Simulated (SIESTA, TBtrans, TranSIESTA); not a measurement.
# Green-function transport: 7 atomic layers of GaAs(001), As-terminated, between Au(100) leads (relaxed at zero bias, lead layers held), part 4 of 4

Which level of theory is enough for the transmission of 7 atomic layers of GaAs(001), As-terminated, between Au(100) leads (relaxed at zero bias, lead layers held)? The current runs along the third cell vector; the first and last atoms are layers of the leads.

SIESTA 5.4.2, TranSIESTA 5.4.2 and TBtrans 5.4.2; PBE, numerical atomic orbitals (DZP), PseudoDojo norm-conserving files converted to PSML; other levels are named step by step (the session's first sound run).

So far, transmission at the Fermi level: step 5 (T(E) at 0 V) 0.263; step 7 (case periodic cell) 0.268; step 9 (case basis SZP, periodic cell) 0.255; step 11 (LDA PseudoDojo norm-conserving, case functional LDA, periodic …) 0.296.

### Step 13. Transmission at zero bias

This step: PBE, numerical atomic orbitals (DZP), PseudoDojo norm-conserving files converted to PSML; Hamiltonian of the periodic cell between leads' self-energies (TBtrans 5.4.2).

Contents of TBT.fdf:

```
TS.Voltage 0 eV
TBT.HS DEV.TSHS
%block TBT.k
  24 0 0 0.0
  0 24 0 0.0
  0 0 1 0.0
%endblock TBT.k
%block TBT.Contour.line
  from -0.62 eV to 0.62 eV
  delta 0.04 eV
  method mid-rule
%endblock TBT.Contour.line
TBT.T.Bulk true
TBT.DOS.Gf true
TBT.T.Eig 0
TBT.Elecs.Eta 0.0001 eV
%include DEV.fdf
```

Launch:

```
$ OMP_NUM_THREADS=1 mpirun -n 4 tbtrans TBT.fdf > dense.tbt0.out
```

Output:

```text
[set-up: chosen lines alone; mixer, timer, moment and ruler lines and repeats of a warning are left out throughout]
                           *  WELCOME TO TBtrans  *
reinit: Reading from file TBT.fdf
reinit: System Label: DEV
tbt: Number of transport k-points = 290
tbt: Electronic temperature (reference)             =  300.0000 K
tbt: No applied bias
tbt:           >> Electrodes <<
tbt: >> Left
tbt:   Chemical shift                               =    0.000000 eV
tbt:   Electronic temperature                       =  300.000000 K
[...]
tbt:   Electronic temperature                       =  300.000000 K
tbt:   Electrode self-energy imaginary Eta          =  0.1000E-03 eV
ts:              >> TBtrans contour <<
 Left principal cell is perfect!
 Right principal cell is perfect!
Region (17): [A]-device
  [ 9 -- 25 ]
  [ 1 -- 8 ]
  [ 9 -- 14 ]
  [ 26 -- 33 ]
  [ 19 -- 25 ]
Region (4): [TRI] device region
tbt: [memory] sum of electrode and sparse: 10.764 MB
tbt: Estimated file size of DEV.TBT.nc: 21.381 MB
[...]
Currents (ensure entire Fermi function window):
Left -> Right, V [V] / I [A]:  0.00000     V /  0.00000     A
Left -> Right, V [V] / P [W]:  0.00000     V /  0.00000     W
```

Run time: 15 min. Hardware: 4 MPI ranks of Arm Neoverse V1, shared host; peak memory 0.23 GiB.

One spin. The transmission by energy, zero at the Fermi level:

```tsv
energy (eV)	transmission
-0.600	0.214
-0.560	0.214
-0.520	0.214
-0.480	0.218
-0.440	0.217
-0.400	0.212
-0.360	0.210
-0.320	0.208
-0.280	0.214
-0.240	0.219
-0.200	0.224
-0.160	0.232
-0.120	0.238
-0.080	0.232
-0.040	0.237
0.000	0.250
0.040	0.271
0.080	0.278
0.120	0.289
0.160	0.303
0.200	0.306
0.240	0.300
0.280	0.307
0.320	0.301
0.360	0.313
0.400	0.323
0.440	0.335
0.480	0.329
0.520	0.328
0.560	0.322
0.600	0.323
```

The conductance is 0.253 G0, 5.8 % under that of the case PBE, DZP. Per area that is a resistance of 0.00887 Ω µm², or 7.69 fΩ m² once the contact resistance of the lead's 1.891 channels (thermal mean) is taken off.

### Step 14. Levels compared

This step: transmission of one junction over levels of basis, functional and code, with cost (SIESTA post-processed).

The levels are set side by side. They share one geometry, unless a row names other leads, so they differ by the settings that each row names.

Times from shared hosts. Ladder, by row:

```tsv
level	program	T at E_F, sum over listed spins	conductance (G0)	r.m.s. of T(E) from the first row	core-minutes, all zero-bias steps
PBE, DZP	TBtrans	0.263	0.2684	0	49.5
periodic cell	TBtrans	0.2677	0.2739	0.004184	41.77
basis SZP, periodic cell	TBtrans	0.2554	0.2564	0.01939	16.25
functional LDA, periodic cell	TBtrans	0.2961	0.3006	0.03131	39.34
periodic cell, transverse k mesh 24×24	TBtrans	0.2497	0.2529	0.0171	85.79
```

1e-10 stands for smaller values and for energies where a level's lead has no channel. Transmission against energy, zero at the Fermi level:

```tsv
energy (eV)	PBE, DZP	periodic cell	basis SZP, periodic cell	functional LDA, periodic cell	periodic cell, transverse k mesh …
-0.600	0.209	0.206	0.196	0.225	0.214
-0.560	0.198	0.195	0.184	0.214	0.214
-0.520	0.187	0.185	0.173	0.204	0.214
-0.440	0.177	0.177	0.172	0.209	0.217
-0.400	0.191	0.194	0.189	0.221	0.212
-0.360	0.217	0.216	0.201	0.236	0.210
-0.320	0.209	0.209	0.200	0.231	0.208
-0.280	0.217	0.217	0.201	0.242	0.214
-0.200	0.219	0.221	0.210	0.249	0.224
-0.160	0.226	0.230	0.220	0.257	0.232
-0.120	0.234	0.240	0.230	0.272	0.238
-0.080	0.243	0.249	0.236	0.281	0.232
-0.040	0.252	0.257	0.243	0.289	0.237
0.000	0.263	0.268	0.255	0.296	0.250
0.040	0.301	0.307	0.283	0.316	0.271
0.080	0.284	0.290	0.255	0.336	0.278
0.120	0.270	0.277	0.245	0.321	0.289
0.160	0.265	0.271	0.241	0.314	0.303
0.200	0.292	0.285	0.270	0.310	0.306
0.280	0.282	0.285	0.253	0.331	0.307
0.320	0.293	0.288	0.257	0.318	0.301
0.360	0.307	0.309	0.286	0.332	0.313
0.400	0.316	0.312	0.284	0.331	0.323
0.440	0.337	0.332	0.309	0.334	0.335
0.520	0.325	0.324	0.303	0.345	0.328
0.560	0.326	0.324	0.305	0.347	0.322
0.600	0.328	0.326	0.308	0.350	0.323
```

### Step 15. Summary of results

```json
{
  "conductance, PBE, DZP": "0.268 G₀",
  "conductance, periodic cell": "0.274 G₀",
  "conductance, basis SZP, periodic cell": "0.256 G₀",
  "conductance, functional LDA, periodic cell": "0.301 G₀",
  "conductance, periodic cell, transverse k mesh 24×24": "0.253 G₀",
  "largest force component left on a free atom in the relaxation shown, at its settings": "0.0559 eV/Å"
}
```

The conductance is 0.268 G0 by PBE, DZP and spans 0.253 (periodic cell, transverse k mesh 24×24) to 0.301 G0 (functional LDA, periodic cell) over the 5 levels of the ladder counted here; side tests aren't counted. So the choice matters moderately. In the case PBE, DZP the junction passes 14 % of what the lead's channels allow. Among rungs that give a conductance the cost spans 16 to 86 core-minutes on shared hosts, where costs within about 30 % count as alike and the number of cycles enters too; among the ladder's rungs the cheapest within 10 % of the conductance by PBE, DZP is basis SZP, periodic cell, a match at the Fermi level that need not hold over the whole curve. In the case PBE, DZP T(E) doesn't run one way near the Fermi level; it lies from 0.24 to 0.30 within 0.08 eV. T(E) is not on one transverse mesh throughout (12×12 and 24×24), so differences between cases hold the meshes' errors too. TranSIESTA warns that the electrodes have fewer than the 20 k-points along the current that it recommends. The first level has open boundaries; rungs on a periodic cell are best compared with each other, since against an open run the change of boundary enters too. The barrier is strained to the lead's lattice, with one termination and registry; semilocal functionals give it too small a gap. Spin-orbit coupling is left out. Of the session's 17 records, 4 are not shown: repeated electrode runs and relaxations, cycles of the same form as earlier ones, some side tests of settings, or summaries that rest on unsound runs.

[Logs are printed without paths, hosts, clocks, repeated set-up lines and the standing remarks that a program may print on its own settings, such as how far it seeks lower states.]

[Hosts, paths, dates, database ids (printed as entryN), source tags and the programs' standing remarks are cut or masked in the printed files.]

[The hand estimate by Mott's formula is printed only where it lies within 25 % of the full integral.]
